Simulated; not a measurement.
# Random zinc-blende (Ga, In, Al)As solid solution (64 atoms) under strain

Aim: relax random zinc-blende (Ga, In, Al)As solid solution (64 atoms), then change its volume and shape to read moduli from the stress.

Calculated with an electronic-structure code; Kohn-Sham DFT, revPBE, PAW (set soft_1), plane waves.

## 1. Starting point

The cell holds 64 atoms: 10 In, 32 As, 11 Ga and 11 Al. Cell: a = 11.554 Å, b = 11.554 Å, c = 11.554 Å, α = 90.0°, β = 90.0°, γ = 90.0°. It derives from GaAs and InAs and AlAs. Zinc-blende lattice (a = 5.777 Å, the mean of the end members), 2 x 2 x 2 cells, metal sites filled at random with 11 Ga, 10 In, 11 Al; every coordinate displaced by a Gaussian of 0.07 Å.

Limits known from the start: Only the Γ point is sampled.

## 2. Single point at the start

A single point comes first, to see the forces before anything moves.

Input file input.yaml:

```yaml
crystal:
  lattice:
    - [11.554, 0.0, 0.0]
    - [0.0, 11.554, 0.0]
    - [0.0, 0.0, 11.554]
  atoms:
    - { symbol: In, position: [0.99668, 0.01003, 0.00503] }
    - { symbol: As, position: [0.13133, 0.13022, 0.12628] }
    - { symbol: In, position: [0.99366, 0.24601, 0.2451] }
    - { symbol: As, position: [0.1306, 0.38014, 0.37351] }
    - { symbol: In, position: [0.24705, 0.99576, 0.24758] }
    - { symbol: As, position: [0.36699, 0.12436, 0.36609] }
    - { symbol: Ga, position: [0.23738, 0.25162, 0.00095] }
    - { symbol: As, position: [0.36393, 0.37774, 0.11576] }
    - { symbol: Ga, position: [0.98679, 0.99536, 0.49784] }
    - { symbol: As, position: [0.12726, 0.13003, 0.62804] }
    - { symbol: Ga, position: [0.99454, 0.2496, 0.75101] }
    - { symbol: As, position: [0.12411, 0.37105, 0.87016] }
    - { symbol: Ga, position: [0.25612, 0.00689, 0.75666] }
    - { symbol: As, position: [0.36487, 0.12958, 0.87116] }
    - { symbol: Al, position: [0.26161, 0.25804, 0.5021] }
    - { symbol: As, position: [0.38345, 0.37537, 0.63698] }
    - { symbol: In, position: [0.00411, 0.50353, 0.98883] }
    - { symbol: As, position: [0.1241, 0.62057, 0.11753] }
    - { symbol: In, position: [0.99557, 0.76105, 0.24674] }
    - { symbol: As, position: [0.11283, 0.86942, 0.36621] }
    - { symbol: Al, position: [0.25517, 0.50878, 0.26268] }
    - { symbol: As, position: [0.37389, 0.6299, 0.371] }
    - { symbol: Al, position: [0.24671, 0.7447, 0.99978] }
    - { symbol: As, position: [0.36484, 0.88475, 0.12772] }
    - { symbol: Al, position: [0.99901, 0.49826, 0.50027] }
    - { symbol: As, position: [0.1308, 0.63361, 0.63794] }
    - { symbol: In, position: [0.99087, 0.75111, 0.75792] }
    - { symbol: As, position: [0.1159, 0.87547, 0.87232] }
    - { symbol: Ga, position: [0.24451, 0.49849, 0.75042] }
    - { symbol: As, position: [0.38323, 0.62553, 0.87637] }
    - { symbol: Al, position: [0.24804, 0.74775, 0.50115] }
    - { symbol: As, position: [0.37091, 0.87346, 0.62635] }
    - { symbol: In, position: [0.51001, 0.98679, 0.01516] }
    - { symbol: As, position: [0.62936, 0.12645, 0.13415] }
    - { symbol: Al, position: [0.49777, 0.25373, 0.2549] }
    - { symbol: As, position: [0.62519, 0.36589, 0.37216] }
    - { symbol: Ga, position: [0.76456, 0.99344, 0.24453] }
    - { symbol: As, position: [0.87031, 0.11419, 0.36759] }
    - { symbol: Ga, position: [0.75959, 0.23719, 0.99429] }
    - { symbol: As, position: [0.87221, 0.39219, 0.11622] }
    - { symbol: Ga, position: [0.49859, 0.00216, 0.4948] }
    - { symbol: As, position: [0.62532, 0.14172, 0.62185] }
    - { symbol: Al, position: [0.51256, 0.25075, 0.73586] }
    - { symbol: As, position: [0.62026, 0.37916, 0.8683] }
    - { symbol: Ga, position: [0.7521, 0.00063, 0.74278] }
    - { symbol: As, position: [0.87146, 0.12504, 0.86057] }
    - { symbol: Al, position: [0.74487, 0.25662, 0.49666] }
    - { symbol: As, position: [0.87516, 0.37773, 0.62919] }
    - { symbol: Al, position: [0.50514, 0.50111, 0.00403] }
    - { symbol: As, position: [0.63161, 0.63591, 0.13041] }
    - { symbol: In, position: [0.50097, 0.7497, 0.24936] }
    - { symbol: As, position: [0.62948, 0.88432, 0.3785] }
    - { symbol: Ga, position: [0.75551, 0.48945, 0.26486] }
    - { symbol: As, position: [0.87716, 0.61663, 0.38194] }
    - { symbol: In, position: [0.74689, 0.75296, 0.99678] }
    - { symbol: As, position: [0.8705, 0.87513, 0.11836] }
    - { symbol: Al, position: [0.49486, 0.49442, 0.4951] }
    - { symbol: As, position: [0.62464, 0.61374, 0.63023] }
    - { symbol: Ga, position: [0.50078, 0.74635, 0.75378] }
    - { symbol: As, position: [0.61555, 0.88259, 0.87185] }
    - { symbol: In, position: [0.74918, 0.49357, 0.75599] }
    - { symbol: As, position: [0.88022, 0.62414, 0.86822] }
    - { symbol: Al, position: [0.75323, 0.75396, 0.5153] }
    - { symbol: As, position: [0.88247, 0.87, 0.62774] }
kpoints:
  mp_grid: { grid: [1, 1, 1] }
hamiltonian:
  xc: revpbe
  pseudopotentials: { kind: paw, paw: { folder: soft_1 } }
scf:
  occupations: { method: gaussian, width: 0.025 }
output:
  forces: true
```

Run with:

```console
$ dft run input.yaml --threads 4 --pin off --max-ram 8192MiB --backend cpu --events-out ev --progress --plain --runs-dir out
```

Numbers of over 12 decimals in the logs are rounded to 6 here.

The program printed:

```text
[...]
Pseudopotentials: kind: paw
Pseudopotential: In, paw, valence charge 13, recommended cutoff 420 eV (normal), soft_1/In.paw
Pseudopotential: As, paw, valence charge 15, recommended cutoff 420 eV (normal), soft_1/As.paw
Pseudopotential: Ga, paw, valence charge 13, recommended cutoff 420 eV (normal), soft_1/Ga.paw
Pseudopotential: Al, paw, valence charge 3, recommended cutoff 420 eV (normal), soft_1/Al.paw
[...]
Crystal: 64 atoms, lattice volume = 1542.400 Å³
Basis set: ecut = 420 eV, 30095 PW (Γ), exchange–correlation on 160×160×160 points (8 copies of the dense FFT grid, shifted against one another)
Bands: 457, of which v1, the nominal top of the filled ones, is band 393 counted from 1 (392 counted from 0)
Symmetry: 1 space group operations
Space group: P1 (ITA 1), of the structure as read, at distance tolerance 1.2e-4 Å
k-points: 1
[...]
Initial density: superposition of atomic densities (chi_scale 0.1, normalization cell, long waves kept (reshape's long-wave potential 0.16 eV rms))
Initial wavefunctions: pseudopotential atomic-orbital guess
[...]
SCF iter   1: F=—  HF=-259172.726439 eV  |F-HF|=—  |Δ(HF+E_count)|=         —  Δρ=4.01e-2  dr2=2.03e1  ethr=3.10e-3  ⟨swp⟩=6.0  Hψ=1747  notcnv=0  defer=24
preconditioner: auto → Resta (q_TF=auto, 2.438 Å⁻¹)  ε∞=3.5  [insulator: Δε(μ)=0.556 eV  Ē_g=12.922 eV  σ=0.025 eV  W_gap=1.00  n_scr=388 (ndim 8)  ℏωp=20.4 eV  f_vac=0.000  D(μ)=0.00/eV (n_scr^D=0)  ε∞_Penn≈3.5]
SCF iter   2: F=—  HF=-259170.607991 eV  |F-HF|=—  |Δ(HF+E_count)|=    2.12e0  Δρ=2.26e-2  dr2=6.55e0  ethr=2.58e-3  ⟨swp⟩=2.0  Hψ=534  notcnv=0  defer=56
SCF iter   3: F=—  HF=-259169.995882 eV  |F-HF|=—  |Δ(HF+E_count)|=   6.12e-1  Δρ=3.71e-3  dr2=5.15e-1  ethr=8.34e-4  ⟨swp⟩=2.0  Hψ=797  notcnv=0  defer=56
SCF iter   4: F=—  HF=-259169.948834 eV  |F-HF|=—  |Δ(HF+E_count)|=   4.70e-2  Δρ=2.06e-3  dr2=6.39e-2  ethr=6.55e-5  ⟨swp⟩=3.0  Hψ=795  notcnv=0  defer=56
SCF iter   5: F=—  HF=-259170.025419 eV  |F-HF|=—  |Δ(HF+E_count)|=   7.66e-2  Δρ=7.25e-4  dr2=1.25e-2  ethr=8.13e-6  ⟨swp⟩=2.0  Hψ=792  notcnv=0  defer=54
automatic band count: iteration 5 solves 455 bands in place of 457: the levels show a gap, and the empty bands left out lie too high to hold charge; the band table lists the bands solved (type scf.n_extra_bands for more)
SCF iter   6: F=—  HF=-259170.036634 eV  |F-HF|=—  |Δ(HF+E_count)|=   1.12e-2  Δρ=2.97e-4  dr2=1.66e-3  ethr=1.59e-6  ⟨swp⟩=2.0  Hψ=787  notcnv=0  defer=54
SCF iter   7: F=—  HF=-259170.040105 eV  |F-HF|=—  |Δ(HF+E_count)|=   3.47e-3  Δρ=1.10e-4  dr2=1.98e-4  ethr=2.11e-7  ⟨swp⟩=2.0  Hψ=784  notcnv=0  defer=54
[...]
SCF iter  11: F=—  HF=-259170.040690 eV  |F-HF|=—  |Δ(HF+E_count)|=   1.15e-6  Δρ=2.46e-6  dr2=1.24e-7  ethr=1.27e-11  ⟨swp⟩=4.0  Hψ=1636  notcnv=0
SCF iter  12: F=-259170.040691 eV  HF=-259170.040691 eV  |F-HF|=9.40e-9  |Δ(HF+E_count)|=   3.49e-7  Δρ=1.20e-6  dr2=2.92e-8  ethr=1.27e-11  ⟨swp⟩=4.0  Hψ=1628  notcnv=0
SCF 1 converged in 12 iterations: F = -259170.040691 eV  dr2 = 2.92e-8
[...]
SCF converged after 12 iterations
Free energy (F): -259170.040691 eV
Harris-Foulkes:  -259170.040691 eV  (|F-HF|=9.40e-9)
Internal energy: -259170.040691 eV  (E = F + TS)
E sigma→0 (E₀):  -259170.040691 eV
Fermi energy:    7.867555 eV
--- Per-component energies (eV) ---
[...]
Σ components = -259170.040691   (vs F -259170.040691, Δ=0.00e0)
--- Forces (eV/Å), atoms counted from 1 ---
  atom   1  In     0.41980075    -0.12489950    -0.82598114
  atom   2  As    -0.17677581     0.46194503    -0.61097374
  atom   3  In     0.04675528     1.37471454     0.16847199
  atom   4  As     0.07056144     0.02750450     0.92176956
[...]
atom  64  As    -1.83306644     1.74572689    -1.14430564
  max |Σ_I F_I| component: 9.85e-6 eV/Å
```

It took 20 s on 4 threads of Arm Neoverse V2, shared host; peak memory 2.2 GiB; 77 s of CPU time.

The r.m.s. force at the start is 1.1 eV/Å.

## 3. Cell and atoms relaxed

The cell is relaxed with the atoms, since the starting lattice needn't suit this functional.

Input file input.yaml:

```yaml
crystal:
  lattice:
    - [11.554, 0.0, 0.0]
    - [0.0, 11.554, 0.0]
    - [0.0, 0.0, 11.554]
  atoms:
    [... the 64 atom lines of step 2 ...]
kpoints:
  mp_grid: { grid: [1, 1, 1] }
hamiltonian:
  xc: revpbe
  pseudopotentials: { kind: paw, paw: { folder: soft_1 } }
scf:
  occupations: { method: gaussian, width: 0.025 }
output:
  forces: true
relax:
  f_tol: 0.05
  max_steps: 150
  cell: {}
```

The program printed:

```text
[...]
Crystal: 64 atoms, lattice volume = 1542.400 Å³
Basis set: ecut = 420 eV, 30095 PW (Γ), exchange–correlation on 160×160×160 points (8 copies of the dense FFT grid, shifted against one another)
Bands: 472, of which v1, the nominal top of the filled ones, is band 393 counted from 1 (392 counted from 0)
Symmetry: 1 space group operations
[...]
k-points: 1
[...]
SCF iter   1: F=—  HF=-259172.725702 eV  |F-HF|=—  |Δ(HF+E_count)|=         —  Δρ=4.01e-2  dr2=2.03e1  ethr=3.10e-3  ⟨swp⟩=6.0  Hψ=1829  notcnv=0  defer=15
[...]
SCF iter  12: F=-259170.040691 eV  HF=-259170.040691 eV  |F-HF|=9.60e-9  |Δ(HF+E_count)|=   3.02e-7  Δρ=1.13e-6  dr2=2.65e-8  ethr=1.27e-11  ⟨swp⟩=4.0  Hψ=1603  notcnv=0
SCF 1 converged in 12 iterations: F = -259170.040691 eV  dr2 = 2.65e-8
[...]
relax step   1: F+E_penalty+E_count = -259170.04069084 eV  Δ(F+E_penalty+E_count) = +0.000e0 eV  max|allowed force component| = 3.732e0 eV/Å  Δτ_max = 0.0000 Å  P = +6.626 GPa  Ω = 1542.400 Å³  (12 SCF iters, dr2 threshold 1.00e-7 eV, accepted)
[...]
relax step   2: F+E_penalty+E_count = -259179.12035066 eV  Δ(F+E_penalty+E_count) = -9.080e0 eV  max|allowed force component| = 9.061e-1 eV/Å  Δτ_max = 0.1944 Å  P = +1.021 GPa  Ω = 1634.386 Å³  energy of the carried Pulay correction = -1.597e-2 eV  (8 SCF iters, dr2 threshold 6.40e-6 eV, accepted)
[...]
relax step   3: F+E_penalty+E_count = -259180.28700931 eV  Δ(F+E_penalty+E_count) = -1.167e0 eV  max|allowed force component| = 1.306e-1 eV/Å  Δτ_max = 0.1770 Å  P = -0.178 GPa  Ω = 1661.227 Å³  energy of the carried Pulay correction = -2.046e-2 eV  (8 SCF iters, dr2 threshold 6.40e-6 eV, accepted)
[...]
relax step   4: F+E_penalty+E_count = -259180.32674817 eV  Δ(F+E_penalty+E_count) = -3.974e-2 eV  max|allowed force component| = 1.827e-2 eV/Å  Δτ_max = 0.0430 Å  P = -0.012 GPa  Ω = 1656.745 Å³  energy of the carried Pulay correction = -1.972e-2 eV  (7 SCF iters, dr2 threshold 1.07e-6 eV, accepted)
[...]
relax step   5: F+E_penalty+E_count = -259180.34869386 eV  Δ(F+E_penalty+E_count) = -2.195e-2 eV  max|allowed force component| = 1.825e-2 eV/Å  Δτ_max = 0.0000 Å  P = -0.006 GPa  Ω = 1656.745 Å³  stress off target by 2.31e-2 GPa  SCF on the basis re-selected at this cell (its energy is not comparable with the rows above)  (8 SCF iters)
basis re-selected at this cell: Δ(F+E_penalty+E_count) = -2.195e-2 eV, ΔP = +0.005 GPa vs the last step (what re-selecting the basis moved, of the pressure what is left beyond the Pulay correction that the steps carried, after the strain that the cell walked since its last selection, [...]
SCF converged after 8 iterations
Free energy (F): -259180.348694 eV
[...]
Internal energy: -259180.348694 eV  (E = F + TS)
E sigma→0 (E₀):  -259180.348694 eV
Fermi energy:    6.744561 eV
[...]
--- Forces (eV/Å), atoms counted from 1 ---
  atom   1  In    -0.00555620    -0.00411903    -0.01825193
  atom   2  As    -0.00951850    -0.00882261    -0.00328788
  atom   3  In     0.01576621     0.00459474     0.00906544
  atom   4  As    -0.00489375    -0.00067780    -0.00281240
  atom   5  In     0.01006829     0.01609740    -0.00438767
  atom   6  As    -0.00173291    -0.00705724     0.00251980
  atom   7  Ga     0.00640336     0.00455046     0.00246804
  atom   8  As     0.00195275    -0.00166456     0.00713659
  atom   9  Ga     0.00848167     0.01001675    -0.00289160
  atom  10  As     0.00035368    -0.00011214     0.00765068
  atom  11  Ga     0.00412987    -0.00288176    -0.00509847
  atom  12  As    -0.00198927     0.00185786     0.01766982
  atom  13  Ga    -0.00175440     0.00610125    -0.00836059
  atom  14  As     0.00005546    -0.00593853     0.00596277
[...]
atom  63  Al     0.00225088    -0.00458239    -0.00643614
  atom  64  As    -0.01152929    -0.00401301     0.00675885
  max |Σ_I F_I| component: 8.19e-7 eV/Å
--- Stress (GPa, compression-positive) ---
       -0.005682      -0.007348       0.010074
       -0.007350      -0.016888       0.003884
        0.010075       0.003885       0.003944
  P = ⅓ Tr σ = -0.0062 GPa (-0.062 kbar)
--- Relaxed structure (4 steps of the walk, 4 accepted, 1 SCFs on fresh bases) ---
  F+E_penalty+E_count = -259180.34869386 eV   max|allowed force component| = 1.825e-2 eV/Å   (the final SCF, on the basis selected at the relaxed cell)
  cell:  # Å, volume = 1656.7446 Å³
    - [11.835408, 0.00184449, -0.00312481]
    - [0.00184449, 11.835392, -0.00222722]
    - [-0.00312481, -0.00222722, 11.827412]
  atoms:
    - { symbol: In, position: [0.999919, 0.00505766, -0.00402749] }
    - { symbol: As, position: [0.132508, 0.136204, 0.118744] }
    - { symbol: In, position: [0.998019, 0.253490, 0.253900] }
    - { symbol: As, position: [0.133166, 0.381360, 0.381520] }
[...]
- { symbol: As, position: [0.867607, 0.881452, 0.618764] }
```

Run time: 91 s. Hardware: 4 threads; peak memory 2.4 GiB.

The relaxation converged after 4 steps, with a largest force component of 0.018 eV/Å.

## 4. Single point at the relaxed geometry

One more single point at the end of the walk gives the fuller output and checks the residual forces.

Input file input.yaml:

```yaml
crystal:
  lattice:
    - [11.83541, 0.00184, -0.00312]
    - [0.00184, 11.83539, -0.00223]
    - [-0.00312, -0.00223, 11.82741]
  atoms:
    - { symbol: In, position: [0.99992, 0.00506, 0.99597] }
    - { symbol: As, position: [0.13251, 0.1362, 0.11874] }
    - { symbol: In, position: [0.99802, 0.25349, 0.2539] }
    - { symbol: As, position: [0.13317, 0.38136, 0.38152] }
    - { symbol: In, position: [0.25172, 0.00253, 0.25432] }
    - { symbol: As, position: [0.38252, 0.13483, 0.38276] }
    [... 52 atom lines left out ...]
    - { symbol: Ga, position: [0.49563, 0.75065, 0.74418] }
    - { symbol: As, position: [0.6233, 0.87653, 0.85848] }
    - { symbol: In, position: [0.74519, 0.49608, 0.74508] }
    - { symbol: As, position: [0.87638, 0.62523, 0.87212] }
    - { symbol: Al, position: [0.74674, 0.75248, 0.49987] }
    - { symbol: As, position: [0.86761, 0.88145, 0.61876] }
kpoints:
  mp_grid: { grid: [1, 1, 1] }
hamiltonian:
  xc: revpbe
  pseudopotentials: { kind: paw, paw: { folder: soft_1 } }
scf:
  occupations: { method: gaussian, width: 0.025 }
output:
  forces: true
  stress: true
  populations: true
  dos:
    method: { smearing: { sigma: 0.1 } }
    de: 0.1
    projected: { site_lists: { Al: [Al], As: [As], Ga: [Ga], In: [In] } }
  eigenvalues: true
  write_density: true
  write_potential: true
  volumetric_format: npy
```

The program printed:

```text
[...]
Crystal: 64 atoms, lattice volume = 1656.744 Å³
Basis set: ecut = 420 eV, 32423 PW (Γ), exchange–correlation on 160×160×160 points (8 copies of the dense FFT grid, shifted against one another)
Bands: 472, of which v1, the nominal top of the filled ones, is band 393 counted from 1 (392 counted from 0)
Symmetry: 1 space group operations
[...]
k-points: 1
[...]
SCF iter   1: F=—  HF=-259182.528733 eV  |F-HF|=—  |Δ(HF+E_count)|=         —  Δρ=3.78e-2  dr2=1.84e1  ethr=3.10e-3  ⟨swp⟩=6.0  Hψ=1783  notcnv=0
[...]
SCF iter  11: F=-259180.348689 eV  HF=-259180.348688 eV  |F-HF|=2.49e-7  |Δ(HF+E_count)|=   7.35e-7  Δρ=1.87e-6  dr2=7.98e-8  ethr=1.27e-11  ⟨swp⟩=17.0  Hψ=4527  notcnv=0
SCF 1 converged in 11 iterations: F = -259180.348689 eV  dr2 = 7.98e-8
[...]
SCF converged after 11 iterations
Free energy (F): -259180.348689 eV
[...]
Internal energy: -259180.348689 eV  (E = F + TS)
E sigma→0 (E₀):  -259180.348689 eV
Fermi energy:    6.744571 eV
[...]
--- Forces (eV/Å), atoms counted from 1 ---
  atom   1  In    -0.00533628    -0.00451092    -0.01833029
  atom   2  As    -0.00966760    -0.00860056    -0.00270447
  atom   3  In     0.01594197     0.00459418     0.00866116
  atom   4  As    -0.00560085    -0.00059459    -0.00275176
  atom   5  In     0.01004897     0.01662252    -0.00421439
  atom   6  As    -0.00199512    -0.00725057     0.00245294
  atom   7  Ga     0.00635939     0.00450972     0.00204104
  atom   8  As     0.00255616    -0.00127672     0.00732861
  atom   9  Ga     0.00873479     0.01005452    -0.00351286
  atom  10  As     0.00007833     0.00027644     0.00794115
  atom  11  Ga     0.00418457    -0.00301942    -0.00513668
  atom  12  As    -0.00236354     0.00192512     0.01831159
  atom  13  Ga    -0.00175470     0.00558558    -0.00891357
  atom  14  As    -0.00037570    -0.00586156     0.00654201
[...]
atom  63  Al     0.00256423    -0.00424881    -0.00623140
  atom  64  As    -0.01242213    -0.00381869     0.00684299
  max |Σ_I F_I| component: 4.81e-6 eV/Å
--- Stress (GPa, compression-positive) ---
       -0.005696      -0.007044       0.010201
       -0.007046      -0.016839       0.003860
        0.010202       0.003860       0.003976
  P = ⅓ Tr σ = -0.0062 GPa (-0.062 kbar)
--- Band table (eV) ---
[...]
--- Löwdin populations: 64 sites ---
  site symbol       q [e]
     0     In     12.6841
     1     As     15.2286
     2     In     12.6974
[...]
63     As     15.1967
  spilling = 0.001747 (of n_electrons = 786.000000)
```

Run time: 32 s. Hardware: 4 threads; peak memory 2.4 GiB; 2 min of CPU time.

Numbers from this run:

```
free energy                                      : -259180.3487 eV
free energy per atom                             : -4049.6929 eV/atom
SCF cycles                                       : 11
pressure                                         : -0.006186 GPa
r.m.s. force component                           : 0.00666 eV/Å
longest force                                    : 0.01988 eV/Å
Fermi energy                                     : 6.745 eV
gap (highest filled to lowest empty level) : 0.2963 eV
spilling of the projection                       : 0.001747
```

[end of part 1 of 2]

[Logs are printed without paths, hosts, clocks, repeated set-up lines and the standing remarks that a program may print on its own settings, such as how far it seeks lower states.]

[Hosts, paths, dates, database ids (printed as entryN), source tags and the programs' standing remarks are cut or masked in the printed files.]
